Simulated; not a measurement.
## Is Pd-Au-Pd stack of (100) layers a stable metal?

The plan: relax Pd-Au-Pd stack of (100) layers, check its phonons, and, if the lattice is stable, compute its Eliashberg function and ρ(T).

Calculated with an electronic-structure code; DFT PBE, scalar-relativistic, plane waves, PAW.

## (1) Starting point

The cell holds 3 atoms: 2 Pd and 1 Au. Cell: a = 2.885 Å, b = 2.885 Å, c = 15.080 Å, α = 90.0°, β = 90.0°, γ = 90.0°. Vacuum lies along c.

## (2) Relaxing cell and atoms

Lattice constant and positions set the bands and the force constants, so the cell is relaxed first.

input.yaml reads:

```yaml
crystal:
  lattice:
    - [2.885, 0.0, 0.0]
    - [0.0, 2.885, 0.0]
    - [0.0, 0.0, 15.08]
  atoms:
    - { symbol: Pd, position: [0.0, 0.0, 0.36472149] }
    - { symbol: Au, position: [0.5, 0.5, 0.5] }
    - { symbol: Pd, position: [0.0, 0.0, 0.63527851] }
  periodic: [true, true, false]
kpoints:
  mp_grid: { grid: [10, 10, 1] }
hamiltonian:
  xc: pbe
scf:
  occupations: { method: gaussian, width: 0.1 }
output:
  forces: true
  stress: true
  eigenvalues: true
  write_density: true
  write_potential: true
  elf: true
  volumetric_format: npy
relax:
  adjacent_minimum: "off"
  f_tol: 0.005
  max_steps: 80
  cell: { stress_2d_tol: 0.02 }
```

Launch:

```sh
dft run input.yaml --threads 4 --pin off --max-ram 16384MiB --backend cpu --events-out ev --progress --plain --runs-dir out
```

Numbers of over 12 decimals in the logs are rounded to 6 here.

The log of the run:

```text
Warning: crystal.periodic: the lattice vector that does not repeat stood 0.000° off the slab's normal, 15.080 Å along it as the deck builds it. The run solves the slab on a vector along the normal, 31.960 Å long, with every atom where it was (on the deck's vector they left 11.00 Å outside them, and the widest stretch free of ions among them is 2.04 Å). A fractional position that the run reports is one of the run's ce [...]
crystal.periodic: the lattice vector that does not repeat stood 0.000° off the slab's normal, 15.080 Å along it as the deck builds it. The run solves the slab on a vector along the normal, 31.960 Å long, with every atom where it was (on the deck's vector they left 11.00 Å outside them, and the widest stretch free of ions among them is 2.04 Å). A fractional position that the run reports is one of the run's cell, which [...]
Engine: dft, aarch64-unknown-linux-gnu
Pseudopotentials: kind: paw
Pseudopotential: Pd, paw, valence charge 18, recommended cutoff 420 eV (normal), Pd.paw
Pseudopotential: Au, paw, valence charge 19, recommended cutoff 420 eV (normal), Au.paw
Functional definition: PBE
  parameter kappa = 0.804
  parameter beta = 0.066725
  exchange = pbe_x(kappa = kappa, mu = beta*pi^2/3)
  correlation = pbe_c(beta = beta)
Crystal: 3 atoms, lattice volume = 266.010 Å³
Basis set: ecut = 420 eV, 5175 PW (Γ), exchange–correlation on 40×40×432 points (8 copies of the dense FFT grid, shifted against one another)
Bands: 33, of which v1, the nominal top of the filled ones, is band 28 counted from 1 (27 counted from 0)
Symmetry: 16 space group operations
Space group: P4/mmm (ITA 123), of the structure as read, at distance tolerance 6.4e-5 Å
k-points: 21 of 100
Non-local potential: Pd, projectors of the file, l = 0: 2, l = 1: 2, l = 2: 2, l = 3: 1
Non-local potential: Au, projectors of the file, l = 0: 3, l = 1: 2, l = 2: 2, l = 3: 1
PAW form: soft (Blöchl's): semilocal exchange-correlation on the pseudo side does not see the compensation charge
PAW one-centre angular grid: Pd, 590 points (default); XC on 64 Gauss nodes
PAW one-centre angular grid: Au, 590 points (default); XC on 64 Gauss nodes
Initial density: superposition of atomic densities (neutral atoms: chi_scale 0, normalization atom), corrected by the library's trained network
Initial wavefunctions: pseudopotential atomic-orbital guess
Functional: x = pbe(κ = 0.804, μ = 0.219515), c = pbe(β = 0.066725)
SCF iter   1: F=—  HF=-27093.491165 eV  |F-HF|=—  |Δ(HF+E_count)|=         —  Δρ=4.98e-3  dr2=4.23e-2  ethr=1.77e-3  ⟨swp⟩=14.2  Hψ=5180  notcnv=0
preconditioner: auto → LDOS  [metal: Δε(μ)=0.049 eV  Ē_g=6.628 eV  σ=0.100 eV  W_gap=0.27  n_scr=20 (ndim 8)  ℏωp=12.7 eV  f_vac=0.756  D(μ)=4.12/eV (n_scr^D=16)  β→1.0]
SCF iter   2: F=—  HF=-27093.494826 eV  |F-HF|=—  |Δ(HF+E_count)|=   3.66e-3  Δρ=3.29e-3  dr2=3.01e-2  ethr=7.69e-5  ⟨swp⟩=3.0  Hψ=1850  notcnv=0  defer=18
SCF iter   3: F=—  HF=-27093.487660 eV  |F-HF|=—  |Δ(HF+E_count)|=   7.17e-3  Δρ=4.95e-4  dr2=1.96e-3  ethr=5.48e-5  ⟨swp⟩=2.7  Hψ=1226  notcnv=0  defer=18
SCF iter   4: F=—  HF=-27093.487396 eV  |F-HF|=—  |Δ(HF+E_count)|=   2.64e-4  Δρ=1.86e-4  dr2=1.78e-4  ethr=3.57e-6  ⟨swp⟩=3.7  Hψ=1537  notcnv=0  defer=18
SCF iter   5: F=—  HF=-27093.487395 eV  |F-HF|=—  |Δ(HF+E_count)|=   1.22e-6  Δρ=5.97e-5  dr2=3.77e-5  ethr=3.24e-7  ⟨swp⟩=2.8  Hψ=1197  notcnv=0  defer=18
SCF iter   6: F=—  HF=-27093.487362 eV  |F-HF|=—  |Δ(HF+E_count)|=   3.30e-5  Δρ=1.90e-5  dr2=1.77e-6  ethr=6.85e-8  ⟨swp⟩=2.7  Hψ=1133  notcnv=0  defer=16
SCF iter   7: F=—  HF=-27093.487363 eV  |F-HF|=—  |Δ(HF+E_count)|=   1.18e-6  Δρ=5.75e-6  dr2=1.06e-7  ethr=3.22e-9  ⟨swp⟩=2.9  Hψ=1397  notcnv=0  defer=16
iter 8 did not close the SCF: its close was put off until two iterations running show no level that it waits for move by more than its bar (scf_convergence_deferred on its scf_iter line)
SCF iter   8: F=-27093.487363 eV  HF=-27093.487363 eV  |F-HF|=1.10e-8  |Δ(HF+E_count)|=   9.28e-8  Δρ=1.30e-6  dr2=5.31e-9  ethr=1.82e-10  ⟨swp⟩=25.7  Hψ=7850  notcnv=0
iter 9 did not close the SCF: its close was put off until two iterations running show no level that it waits for move by more than its bar (scf_convergence_deferred on its scf_iter line)
SCF iter   9: F=-27093.487363 eV  HF=-27093.487363 eV  |F-HF|=3.10e-9  |Δ(HF+E_count)|=   1.03e-8  Δρ=4.15e-7  dr2=9.41e-10  ethr=9.66e-12  ⟨swp⟩=11.1  Hψ=5391  notcnv=0
SCF iter  10: F=-27093.487363 eV  HF=-27093.487363 eV  |F-HF|=7.82e-10  |Δ(HF+E_count)|=   3.09e-9  Δρ=1.08e-7  dr2=4.30e-11  ethr=1.71e-12  ⟨swp⟩=10.4  Hψ=5076  notcnv=0
SCF 1 converged in 10 iterations: F = -27093.487363 eV  dr2 = 4.30e-11
  greatest PAW one-centre occupation: 1.000 electrons in one spin orbital (limit 2), on the Au atom at site 1 (counted from 0), in its partial waves of l = 0
relax step   1: F+E_penalty+E_count = -27093.48736339 eV  Δ(F+E_penalty+E_count) = +0.000e0 eV  max|allowed force component| = 3.162e-1 eV/Å  Δτ_max = 0.0000 Å  P = -6.779 N/m  Ω = 266.010 Å³  fix = [c, alpha, beta]  reactions: c +0.000 N/m  (10 SCF iters, dr2 threshold 1.00e-7 eV, accepted)
Crystal: 3 atoms, lattice volume = 242.347 Å³
Basis set: ecut = 420 eV, 4831 PW (Γ), exchange–correlation on 40×40×432 points (8 copies of the dense FFT grid, shifted against one another)
Initial density: handed on by an earlier stage of this run
Initial wavefunctions: those handed on with the density
iter 1 solved again at ethr=3.39e-4 eV; its pass at ethr=3.10e-3 eV (dr2=1.86e-1 eV) is discarded
SCF iter   1: F=—  HF=-27093.591619 eV  |F-HF|=—  |Δ(HF+E_count)|=         —  Δρ=6.71e-3  dr2=1.88e-1  ethr=3.39e-4  ⟨swp⟩=2.1  Hψ=4999  notcnv=0
preconditioner: auto → LDOS  [metal: Δε(μ)=0.017 eV  Ē_g=7.238 eV  σ=0.100 eV  W_gap=0.10  n_scr=20 (ndim 8)  ℏωp=13.3 eV  f_vac=0.761  D(μ)=3.64/eV (n_scr^D=16)  β→1.0]
SCF iter   2: F=—  HF=-27093.589189 eV  |F-HF|=—  |Δ(HF+E_count)|=   2.43e-3  Δρ=6.02e-3  dr2=1.77e-1  ethr=3.39e-4  ⟨swp⟩=4.5  Hψ=1736  notcnv=0
SCF iter   3: F=—  HF=-27093.558234 eV  |F-HF|=—  |Δ(HF+E_count)|=   3.10e-2  Δρ=6.32e-4  dr2=1.22e-3  ethr=3.22e-4  ⟨swp⟩=2.9  Hψ=1308  notcnv=0
SCF iter   4: F=—  HF=-27093.558975 eV  |F-HF|=—  |Δ(HF+E_count)|=   7.42e-4  Δρ=3.43e-4  dr2=2.14e-4  ethr=2.21e-6  ⟨swp⟩=3.6  Hψ=1789  notcnv=0  defer=2
SCF iter   5: F=—  HF=-27093.558923 eV  |F-HF|=—  |Δ(HF+E_count)|=   5.22e-5  Δρ=9.72e-5  dr2=1.86e-5  ethr=3.89e-7  ⟨swp⟩=3.9  Hψ=1746  notcnv=0  defer=5
SCF iter   6: F=—  HF=-27093.558930 eV  |F-HF|=—  |Δ(HF+E_count)|=   6.99e-6  Δρ=3.44e-5  dr2=4.44e-6  ethr=3.39e-8  ⟨swp⟩=3.1  Hψ=1448  notcnv=0  defer=5
[...]
iter 1 solved again at ethr=1.96e-4 eV; its pass at ethr=3.10e-3 eV (dr2=1.08e-1 eV) is discarded
SCF iter   1: F=—  HF=-27093.678790 eV  |F-HF|=—  |Δ(HF+E_count)|=         —  Δρ=6.01e-3  dr2=1.05e-1  ethr=1.96e-4  ⟨swp⟩=2.7  Hψ=4689  notcnv=0
preconditioner: auto → LDOS  [metal: Δε(μ)=0.069 eV  Ē_g=7.181 eV  σ=0.100 eV  W_gap=0.34  n_scr=20 (ndim 8)  ℏωp=13.2 eV  f_vac=0.755  D(μ)=3.17/eV (n_scr^D=14)  β→1.0]
SCF iter   2: F=—  HF=-27093.704538 eV  |F-HF|=—  |Δ(HF+E_count)|=   2.57e-2  Δρ=5.64e-3  dr2=2.47e-1  ethr=1.90e-4  ⟨swp⟩=3.7  Hψ=1557  notcnv=0  recentre
SCF iter   3: F=—  HF=-27093.657618 eV  |F-HF|=—  |Δ(HF+E_count)|=   4.69e-2  Δρ=1.48e-3  dr2=4.22e-3  ethr=1.90e-4  ⟨swp⟩=3.1  Hψ=1615  notcnv=0  defer=1
SCF iter   4: F=—  HF=-27093.657807 eV  |F-HF|=—  |Δ(HF+E_count)|=   1.89e-4  Δρ=3.51e-4  dr2=1.78e-4  ethr=7.68e-6  ⟨swp⟩=3.1  Hψ=1495  notcnv=0  defer=1
SCF iter   5: F=—  HF=-27093.657736 eV  |F-HF|=—  |Δ(HF+E_count)|=   7.09e-5  Δρ=9.54e-5  dr2=1.49e-5  ethr=3.23e-7  ⟨swp⟩=3.1  Hψ=1492  notcnv=0  defer=1
SCF iter   6: F=—  HF=-27093.657735 eV  |F-HF|=—  |Δ(HF+E_count)|=   1.43e-6  Δρ=6.71e-5  dr2=9.22e-6  ethr=2.71e-8  ⟨swp⟩=3.7  Hψ=1650  notcnv=0  defer=1
SCF iter   7: F=—  HF=-27093.657733 eV  |F-HF|=—  |Δ(HF+E_count)|=   2.41e-6  Δρ=1.70e-5  dr2=5.87e-7  ethr=1.68e-8  ⟨swp⟩=3.0  Hψ=1308  notcnv=0  defer=1
SCF iter   8: F=—  HF=-27093.657733 eV  |F-HF|=—  |Δ(HF+E_count)|=   2.77e-7  Δρ=1.57e-5  dr2=4.22e-7  ethr=5.45e-10  ⟨swp⟩=23.8  Hψ=8405  notcnv=0
SCF iter   9: F=-27093.657733 eV  HF=-27093.657733 eV  |F-HF|=6.99e-8  |Δ(HF+E_count)|=   5.52e-8  Δρ=7.45e-6  dr2=1.07e-7  ethr=5.45e-10  ⟨swp⟩=12.9  Hψ=6718  notcnv=0
SCF 3 converged in 9 iterations: F = -27093.657733 eV  dr2 = 1.07e-7
relax step   3: F+E_penalty+E_count = -27093.65773279 eV  Δ(F+E_penalty+E_count) = -9.880e-2 eV  max|allowed force component| = 1.124e-1 eV/Å  Δτ_max = 0.1026 Å  P = -1.257 N/m  Ω = 245.433 Å³  energy of the carried Pulay correction = +1.533e-3 eV  fix = [c, alpha, beta]  reactions: c +0.000 N/m  (9 SCF iters, dr2 threshold 3.00e-7 eV, accepted)
[...]
relax step   4: F+E_penalty+E_count = -27093.67375256 eV  Δ(F+E_penalty+E_count) = -1.602e-2 eV  max|allowed force component| = 2.765e-2 eV/Å  Δτ_max = 0.0500 Å  P = -0.268 N/m  Ω = 239.908 Å³  energy of the carried Pulay correction = +1.966e-3 eV  fix = [c, alpha, beta]  reactions: c +0.000 N/m  (7 SCF iters, dr2 threshold 3.00e-7 eV, accepted)
[...]
relax step   5: F+E_penalty+E_count = -27093.67459696 eV  Δ(F+E_penalty+E_count) = -8.444e-4 eV  max|allowed force component| = 2.709e-3 eV/Å  Δτ_max = 0.0127 Å  P = -0.023 N/m  Ω = 238.656 Å³  energy of the carried Pulay correction = +2.066e-3 eV  fix = [c, alpha, beta]  reactions: c +0.000 N/m  (6 SCF iters, dr2 threshold 9.04e-8 eV, accepted)
[...]
relax step   6: F+E_penalty+E_count = -27093.67461239 eV  Δ(F+E_penalty+E_count) = -1.543e-5 eV  max|allowed force component| = 4.281e-5 eV/Å  Δτ_max = 0.0013 Å  P = -0.002 N/m  Ω = 238.541 Å³  energy of the carried Pulay correction = +2.075e-3 eV  fix = [c, alpha, beta]  reactions: c +0.000 N/m  (6 SCF iters, dr2 threshold 6.47e-10 eV, accepted)
Initial wavefunctions: pseudopotential atomic-orbital guess (no wavefunctions were taken with the density)
iter 1 solved again at ethr=1.69e-6 eV; its pass at ethr=3.10e-3 eV (dr2=9.30e-4 eV) is discarded
SCF iter   1: F=—  HF=-27093.671799 eV  |F-HF|=—  |Δ(HF+E_count)|=         —  Δρ=1.59e-4  dr2=9.65e-6  ethr=1.69e-6  ⟨swp⟩=5.1  Hψ=7823  notcnv=0
SCF iter   2: F=—  HF=-27093.671838 eV  |F-HF|=—  |Δ(HF+E_count)|=   3.89e-5  Δρ=6.72e-5  dr2=8.29e-6  ethr=1.76e-8  ⟨swp⟩=3.9  Hψ=1772  notcnv=0
SCF iter   3: F=—  HF=-27093.671835 eV  |F-HF|=—  |Δ(HF+E_count)|=   2.45e-6  Δρ=3.59e-5  dr2=3.21e-6  ethr=1.51e-8  ⟨swp⟩=3.0  Hψ=1465  notcnv=0
SCF iter   4: F=—  HF=-27093.671818 eV  |F-HF|=—  |Δ(HF+E_count)|=   1.70e-5  Δρ=1.13e-5  dr2=2.55e-7  ethr=5.84e-9  ⟨swp⟩=3.3  Hψ=1367  notcnv=0
SCF iter   5: F=—  HF=-27093.671819 eV  |F-HF|=—  |Δ(HF+E_count)|=   5.05e-8  Δρ=1.80e-6  dr2=2.98e-8  ethr=4.64e-10  ⟨swp⟩=3.2  Hψ=1547  notcnv=0
SCF iter   6: F=—  HF=-27093.671819 eV  |F-HF|=—  |Δ(HF+E_count)|=   1.87e-8  Δρ=4.88e-7  dr2=4.43e-10  ethr=5.41e-11  ⟨swp⟩=3.3  Hψ=1274  notcnv=0
SCF iter   7: F=—  HF=-27093.671819 eV  |F-HF|=—  |Δ(HF+E_count)|=   1.07e-8  Δρ=1.25e-7  dr2=3.09e-11  ethr=1.00e-12  ⟨swp⟩=3.9  Hψ=1687  notcnv=0
SCF iter   8: F=-27093.671819 eV  HF=-27093.671819 eV  |F-HF|=3.64e-12  |Δ(HF+E_count)|=   2.82e-9  Δρ=2.80e-8  dr2=1.42e-12  ethr=1.00e-12  ⟨swp⟩=15.1  Hψ=5939  notcnv=0
SCF 7 converged in 8 iterations: F = -27093.671819 eV  dr2 = 1.42e-12
relax step   7: F+E_penalty+E_count = -27093.67181854 eV  Δ(F+E_penalty+E_count) = +2.794e-3 eV  max|allowed force component| = 3.423e-4 eV/Å  Δτ_max = 0.0000 Å  P = +0.017 N/m  Ω = 238.541 Å³  fix = [c, alpha, beta]  reactions: c +0.000 N/m  stress off target by 1.72e-2 N/m on what of the cell is left free  SCF on the basis re-selected at this cell (its energy is not comparable with the rows above)  (8 SCF iters)
basis re-selected at this cell: Δ(F+E_penalty+E_count) = +2.794e-3 eV, ΔP = +0.020 N/m vs the last step (what re-selecting the basis moved, of the pressure what is left beyond the Pulay correction that the steps carried, after the strain that the cell walked since its last selection, with what the two solves' SCF thresholds leave and, on support functions, any second-order correction that the steps lacked; it is no m [...]
SCF converged after 8 iterations
Free energy (F): -27093.671819 eV
Harris-Foulkes:  -27093.671819 eV  (|F-HF|=3.64e-12)
Internal energy: -27093.658969 eV  (E = F + TS)
E sigma→0 (E₀):  -27093.665394 eV
Entropy (-TS):   -0.012849 eV (-4.283 meV/atom)
Fermi energy:    -5.151202 eV
--- Per-component energies (eV) ---
  E_band       = -1833.657900
  E_kinetic    = 1633.071928
  E_local      = -223906.019491  (includes V_loc(G=0)·N_el)
  E_nonlocal   = 511.216793
  E_hartree    = 110823.383713
  E_xc         = -563.067169
  E_vxc        = -695.194778  (∫ρ·V_xc dr)
  E_paw        = -17209.231133  (= ΣΔE_a)
  E_vpaw       = -1023.501502  (= ΣTr[D̂ρ^β])
  E_aug_tail   = 0.001862  (compensation charges beyond the density's cutoff)
  E_ewald      = 101616.984528
  E_smearing   = -0.012849  (= −TS)
  E_closure    = 0.000000  (closes the sum)
  Σ components = -27093.671819   (vs F -27093.671819, Δ=0.00e0)
--- Forces (eV/Å), atoms counted from 1 ---
  atom   1  Pd     0.00000000     0.00000000    -0.00034235
  atom   2  Au    -0.00000000    -0.00000000     0.00000000
  atom   3  Pd     0.00000000     0.00000000     0.00034235
  max |Σ_I F_I| component: 7.78e-27 eV/Å
--- 2D stress c σ (N/m, compression-positive) ---
        0.017198      -0.000000       0.000000
       -0.000000       0.017198       0.000000
        0.000000       0.000000       0.000000
  P = ½ c Tr σ = 0.0172 N/m
--- Band table (eV; the first three rows and the last of 21) ---
  k-point 0: bands = [... 24 lower, -5.8017, -5.3050, -5.3050, -5.1598, -5.1111, -5.0493, -3.3443, -0.1279, ... 1 higher]
  k-point 1: bands = [... 24 lower, -5.7314, -5.7052, -5.3966, -5.2434, -5.1903, -4.5845, -2.6905, 0.0646, ... 1 higher]
  k-point 2: bands = [... 24 lower, -5.8625, -5.6715, -5.6213, -5.5053, -5.2678, -3.7827, -1.4368, 0.6369, ... 1 higher]
  k-point 20: bands = [... 24 lower, -5.3984, -4.2344, -4.2341, -0.6801, -0.6801, 2.4625, 2.7288, 2.7288, ... 1 higher]
--- Relaxed structure (6 steps of the walk, 6 accepted, 1 SCFs on fresh bases) ---
  F+E_penalty+E_count = -27093.67181854 eV   max|allowed force component| = 3.423e-4 eV/Å   (the final SCF, on the basis selected at the relaxed cell)
  cell:  # Å, volume = 238.5408 Å³
    - [2.731983, 0, 0.0]
    - [0, 2.731983, 0.0]
    - [0.0, 0.0, 31.9599997232]
  atoms:
    - { symbol: Pd, position: [0, 0, 0.169243] }
    - { symbol: Au, position: [0.5, 0.5, 0.235920] }
    - { symbol: Pd, position: [0, 0, 0.302597] }
```

The job ended after 27 s (4 threads of Arm Neoverse V1, shared host; peak memory 0.64 GiB; 1.7 min of CPU time).

The steps of the relaxation:

| step | energy less that of the first step (eV) | largest force component (eV/Å) | volume (Å³) |
| --- | --- | --- | --- |
| 1 | 0.0000 | 0.3162 | 266.01 |
| 2 | -0.0716 | 0.8225 | 242.35 |
| 3 | -0.1704 | 0.1124 | 245.43 |
| 4 | -0.1864 | 0.0277 | 239.91 |
| 5 | -0.1872 | 0.0027 | 238.66 |
| 6 | -0.1872 | 0.0000 | 238.54 |
| 7* | -0.1845 | 0.0003 | 238.54 |

Relaxation steps marked * repeat the geometry before them on a plane-wave basis chosen anew for their cell, so energy and pressure can jump there.

Forces are held to the 16 operations that the run works with; a distortion that breaks them can't arise in this run.

| cell as run | before | after | change |
| --- | --- | --- | --- |
| a (Å) | 2.885 | 2.732 | -5.3 % |
| b (Å) | 2.885 | 2.732 | -5.3 % |

The atoms that moved most (Å, along periodic axes as changes of fractional coordinates times the final cell, across vacuum about the mean position):

| atom | dx | dy | dz | length |
| --- | --- | --- | --- | --- |
| Pd1 | 0.000 | 0.000 | -0.091 | 0.091 |
| Pd3 | 0.000 | 0.000 | 0.091 | 0.091 |

The relaxed structure:

```xyz
3
Lattice="2.7320 0.0000 0.0000 0.0000 2.7320 0.0000 0.0000 0.0000 31.9600" Properties=species:S:1:pos:R:3
Pd    0.0000    0.0000    5.4090
Au    1.3660    1.3660    7.5400
Pd    0.0000    0.0000    9.6710
```

Numbers from this step:

- metallic on mesh: yes
- gap on the k-mesh: 0 eV

Valence density in the ca plane at fractional y = 0.000, with atoms of Pd within 0.2 Å of it. It is the smooth field of the valence electrons, not physical close to the nuclei.

Ten steps, logarithmic in the rise over the least value, from '0' (0 e/Å³) to '9' (13 e/Å³), each cell a mean:
```
00000000000147998521111258997410000000000000
00000000000125776321111236775310000000000000
00000000000013443222222223443100000000000000
00000000000011222122222212222100000000000000
00000000000012332222222222332100000000000000
00000000000024665322222235664210000000000000
00000000000137897421111247997310000000000000
00000000000148998521111258998410000000000000
```
Columns run along c (16.0 Å, from fractional 0.00 to 0.50 of the cell), rows up along a (2.7 Å). Atoms in or near the plane, at fractional coordinates: Pd at (0.17, 0.00), Pd at (0.30, 0.00).

ELF in the ca plane at fractional y = 0.000, with atoms of Pd within 0.2 Å of it. It is the smooth field of the valence electrons, not physical close to the nuclei.

Ten even steps from '0' (0.00) to '9' (0.53), each cell a mean:
```
00000000001269879732222369789631100000000000
00000000001247998533333348997421000000000000
00000000001234554333443334554321000000000000
00000000001233333334444333333321000000000000
00000000001233443334444333443321000000000000
00000000001236786433333346786421000000000000
00000000001259989633222369999521000000000000
00000000001369759732222379669631100000000000
```
Columns run along c (16.0 Å, from fractional 0.00 to 0.50 of the cell), rows up along a (2.7 Å). Atoms in or near the plane, at fractional coordinates: Pd at (0.17, 0.00), Pd at (0.30, 0.00).

Electrostatic potential energy in the ca plane at fractional y = 0.000, with atoms of Pd within 0.2 Å of it. With pseudopotentials it is smooth inside the atoms' cores, unlike the true potential.

Ten even steps from '0' (-61 eV) to '9' (0 eV), each cell a mean:
```
99999999999973001699999962003799999999999999
99999999999986324899999985225899999999999999
99999999999998778999999998778999999999999999
99999999999999999999889999999999999999999999
99999999999999888999999998889999999999999999
99999999999997546899999986447899999999999999
99999999999984102799999973004799999999999999
99999999999972001699999961002799999999999999
```
Columns run along c (16.0 Å, from fractional 0.00 to 0.50 of the cell; values clipped at the 3rd and 97th percentile), rows up along a (2.7 Å). Atoms in or near the plane, at fractional coordinates: Pd at (0.17, 0.00), Pd at (0.30, 0.00).

The relaxation ends with a largest force component of 3.4e-4 eV/Å.

(Continued in part 2 of 3.)

[Logs are printed without paths, hosts, clocks, repeated set-up lines and the standing remarks that a program may print on its own settings, such as how far it seeks lower states.]

[Hosts, paths, dates, database ids (printed as entryN), source tags and the programs' standing remarks are cut or masked in the printed files.]
